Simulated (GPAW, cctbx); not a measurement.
## Bonding in hcp Mg as X-rays see it

Aim: compute the bonding part of the density of hcp Mg, find which reflections carry it, and see how it biases an ordinary refinement.

The start was typed in with rough parameters and relaxed. All numbers below are calculated.

### 1. Find the equilibrium geometry

The density hangs on the geometry, so cell and atoms are relaxed first, with the symmetry held. The cutoff is set higher than for the density because stress converges slowly with plane waves.

Settings: GPAW 26.7.0, PBE, 570 eV, 8×8×5 k-points (along the axes of the calculation cell), Fermi–Dirac width 0.1 eV, BFGS to 0.03 eV/Å.

```text
cell
1.0
     3.190000000    0.000000000    0.000000000
    -1.595000000    2.762621038    0.000000000
     0.000000000    0.000000000    5.200000000
Mg
2
Direct
0.333333333 0.666666667 0.250000000
0.666666667 0.333333333 0.750000000
```

```console
$ OMP_NUM_THREADS=1 mpirun -n 4 gpaw python run.py > gpaw.log
```

```text
BFGS:    0       -3.277663        0.036926
BFGS:    1       -3.277681        0.032710
BFGS:    2       -3.277710        0.007173
cell  3.1900 3.1900 5.1880  90.00 90.00 120.00
volume 45.720 A^3, largest force 0.000 eV/A, largest stress 0.05 GPa
```

After 2 steps the volume has changed by -0.2 % and the energy by 0.000 eV; the largest stress left is 0.05 GPa. It took 13 s on 4 cores of Intel(R) Xeon(R) Platinum 8259CL CPU @ 2.50GHz (Skylake/Cascade Lake) (shared host), peak memory 0.69 GiB.

Relaxed structure: P6_3/mmc (no. 194), a = 3.1900 Å, b = 3.1900 Å, c = 5.1880 Å, α = 90.00°, β = 90.00°, γ = 120.00°.

| atom | mult. | x | y | z |
| --- | --- | --- | --- | --- |
| Mg1 | 2 | 1/3 | 2/3 | 1/4 |

### 2. Density and charge transfer

X-rays see the whole electron density, so the PAW density is rebuilt with its core regions. Subtracting spherical free atoms from the same code cancels the cores and leaves the deformation density Δρ, the part due to bonding.

Settings: PBE, 450 eV, 8×8×5 k-points (along the axes of the calculation cell), Fermi–Dirac width 0.1 eV; primitive cell of 2 atoms.

```console
$ OMP_NUM_THREADS=1 mpirun -n 4 gpaw python run.py > gpaw.log
```

```text
|iter:   1|       0s |   -3.226621 | +0.09 |       |
|iter:   2|       0s |   -3.226886 | -2.24 | -1.57 |
|iter:   3|       1s |   -3.225829c| -2.45 | -1.59 |
...
|iter:   6|       2s |   -3.227867c| -5.60 | -3.78 |
|iter:   7|       2s |   -3.227868c| -6.54 | -4.22c|
|iter:   8|       2s |   -3.227868c| -8.09c| -6.07c|
```

```text
grid (32, 32, 54)  electrons 24.000  moved by bonding 0.257 e
deformation density beyond 0.5 A of the nuclei: max 0.024, min -0.031 e/A^3
atom        x       y       z   Voronoi charge  moment
Mg1    0.3333  0.6667  0.2500      0.000       0.00
Mg2    0.6667  0.3333  0.7500      0.000       0.00
mean inner potential of superposed free atoms 10.414 V
total magnetic moment 0.000 muB
```

Deformation density in a plane through the shortest contact of the Mg atom at the origin, in 0.01 e/Å³ (clipped at ±99); x from -1.6 to 4.8 Å, y from 2.4 down to -2.4 Å:

```text
 -2  -1  -2  -2   0   2   2   1   1   1   1   1   1   1   1   1
  0  -1  -2   0   1   2   2   1   1   1   1   1   1   1   1   1
  2   1   0   1   1   2   2   2   2   1   1   1   1   1   1   1
  2   2   1   0   0   1   2   2   2   1   0  -1  -1   0   1   1
  2   1  -1  -3  -3  -2   0   2   2   0  -2  -3  -3  -2   0   1
  1   0  -3   0   .  -2  -1   1   1  -2  -2   .   0  -3  -1   1
  1  -1  -3   .   .   0  -2   0   0  -2   0   .   .  -3  -1   1
  1  -1  -3   0   .  -2  -2   1   1  -1  -2   .   0  -3   0   1
  1   0  -2  -3  -3  -2   0   2   2   0  -2  -3  -3  -1   1   2
  1   1   0  -1  -1   0   1   2   2   2   1   0   0   1   2   2
  1   1   1   1   1   1   1   2   2   2   2   1   1   0   1   2
  1   1   1   1   1   1   1   1   1   2   2   1   0  -2  -1   0
  1   1   1   1   1   1   1   1   1   2   2   0  -2  -2  -1  -2
```

Atoms in or within 0.15 Å of the plane: Mg (0.0, 0.0), Mg (3.2, 0.0) Å. Dots mark points within about 0.45 Å of a nucleus; large values next to them are atomic features.

Along the shortest contact from the Mg atom at the map's origin, Mg–Mg at 3.18 Å, Δρ is +0.01 e/Å³ at the midpoint: little piles up between the atoms, as is usual in a metallic crystal, which this run finds. Point values carry grid noise of about 0.01 e/Å³. The run needed 8 iterations, 6.6 s.

### 3. Structure factors

The Fourier components of Δρ, added to those of the free atoms, give the static X-ray structure factors; the Mott–Bethe relation turns them into the Fourier components V of the potential that fast electrons feel.

```text
static structure factors of the conventional cell: F in electrons, V (Mott-Bethe) in volts
   h  k  l      d  |F| table  |F| free   |F| DFT   change   |V| free  |V| DFT  change %
   1  0  0  2.7626     9.009     9.009     8.954   -0.054     2.289    2.330      1.8
   0  0  2  2.5940    17.677    17.664    17.533   -0.131     4.274    4.362      2.1
   1  0  1  2.4384    15.012    14.991    14.857   -0.134     3.453    3.533      2.3
   1  0  2  1.8910     7.893     7.868     7.879    0.010     1.481    1.478     -0.2
   1  1  0  1.5950    14.550    14.495    14.545    0.051     2.424    2.411     -0.5
   1  0  3  1.4658    12.000    11.951    11.991    0.040     1.903    1.894     -0.5
   2  0  0  1.3813     6.667     6.639     6.656    0.017     1.025    1.022     -0.3
   1  1  2  1.3587    13.183    13.128    13.165    0.038     2.012    2.005     -0.3
   2  0  1  1.3348    11.275    11.227    11.261    0.034     1.707    1.701     -0.4
   0  0  4  1.2970    12.749    12.694    12.730    0.036     1.907    1.901     -0.3
   2  0  2  1.2192     6.073     6.047     6.059    0.012     0.887    0.885     -0.2
   1  0  4  1.1740     5.882     5.858     5.867    0.009     0.849    0.848     -0.1
   2  0  3  1.0793     9.429     9.393     9.400    0.006     1.330    1.329     -0.1
   2  1  0  1.0442     5.267     5.249     5.251    0.002     0.738    0.738     -0.0
```

The largest X-ray change is -0.13 e on 101, 0.9 % of |F|. For electrons V goes as (Z − F)/g², so a change of F counts against Z − F, which is small at low angle and wherever the atoms' terms cancel: |V| of 101 moves by +2.3 % (3.45 to 3.53 V) against -0.9 % in |F|. The tabulated Hartree–Fock atoms differ from the free DFT atoms by up to 0.06 e, so the choice of reference atom matters too.

### 4. Which functional?

The same geometry is run with other functionals, to see whether the bonding signal is larger than the spread between approximations. Free atoms are LDA for LDA and PBE otherwise; meta-GGAs and hybrids keep PBE cores. Any other changed setting is in the row's label.

| run | ΔF 101 (e) | ΔF 002 (e) | ΔF 100 (e) | moved (e) | time |
| --- | --- | --- | --- | --- | --- |
| PBE | -0.134 | -0.131 | -0.054 | 0.257 | 6.6 s |
| LDA | -0.131 | -0.125 | -0.051 | 0.247 | 6.2 s |
| RPBE | -0.138 | -0.138 | -0.059 | 0.282 | 7.2 s |
| r2SCAN | -0.136 | -0.146 | -0.068 | 0.315 | 16 s |
| PBE 300 eV | -0.134 | -0.130 | -0.054 | 0.261 | 5.5 s |
| PBE 650 eV | -0.134 | -0.131 | -0.054 | 0.261 | 8.6 s |
| PBE 3×3×2 | -0.143 | -0.234 | -0.001 | 0.292 | 5 s |
| PBE 150 eV (unsound) | -0.143 | -0.140 | -0.059 | 0.251 | 4.4 s |

At the base's settings ΔF(101) spans -0.138 to -0.131 e, a spread of 5 % of the PBE value; over the three listed reflections the spread is at most 31 %, so the sign holds and the size hangs on the functional. The run marked unsound (cutoff far too low) misses ΔF(101) by 0.009 e. Times are from shared hosts.

### 5. What a spherical-atom refinement makes of it

Routine crystallography fits spherical atoms. To see the bias, intensities are simulated from tabulated atoms plus the DFT change ΔF, so that bonding alone can misfit (1912 reflections of the full sphere, merged to the counts below, to 0.45 Å, 1 % proportional noise plus counting noise, assumed isotropic U as listed, Δρ smeared by the mean U) and refined with cctbx over different ranges.

```
                   range  data      R1  GooF  U Mg1 (true 0.0128)  largest shift (Å)  Δρ max, min (e/Å³)
                all data   124  0.0041  1.11               0.0128             0.0000         0.06, -0.05
low resolution, d > 0.84    24  0.0041  1.64               0.0128             0.0000         0.04, -0.04
    high order, d < 0.75    90  0.0046  0.90               0.0127             0.0000         0.04, -0.03
```

With all data GooF is 1.11, diluted by the many high-angle data; the misfit shows at low resolution; the top residual peak, near noise level, lies 1.64 Å from Mg and 2.08 Å from Mg. No U is off by more than 3 s.u. at low resolution. Symmetry fixes every coordinate, so the shifts are zero by construction.

### 6. Answer

Bonding moves 0.26 e in the primitive cell of hcp Mg and changes the structure factors of the conventional cell in the table above by at most 0.13 e (101, 0.9 %). The shortest bond, Mg–Mg, has Δρ = +0.01 e/Å³ at its midpoint, with no localised bond charge. At the base's settings ΔF(101) spans -0.138 to -0.131 e, a spread of 5 % of the PBE value; over the three listed reflections the spread is at most 31 %, so the sign holds and the size hangs on the functional. With all data GooF is 1.11, diluted by the many high-angle data. Limits: static density, frozen cores, no spin–orbit coupling.

[Outputs are excerpts: Python notices, other lines and further rows are left out; steps that failed or that the build refused (PBEsol, TPSS) are not shown.]

[Logs are printed without paths, hosts, clocks, repeated set-up lines and the standing remarks that a program may print on its own settings, such as how far it seeks lower states.]
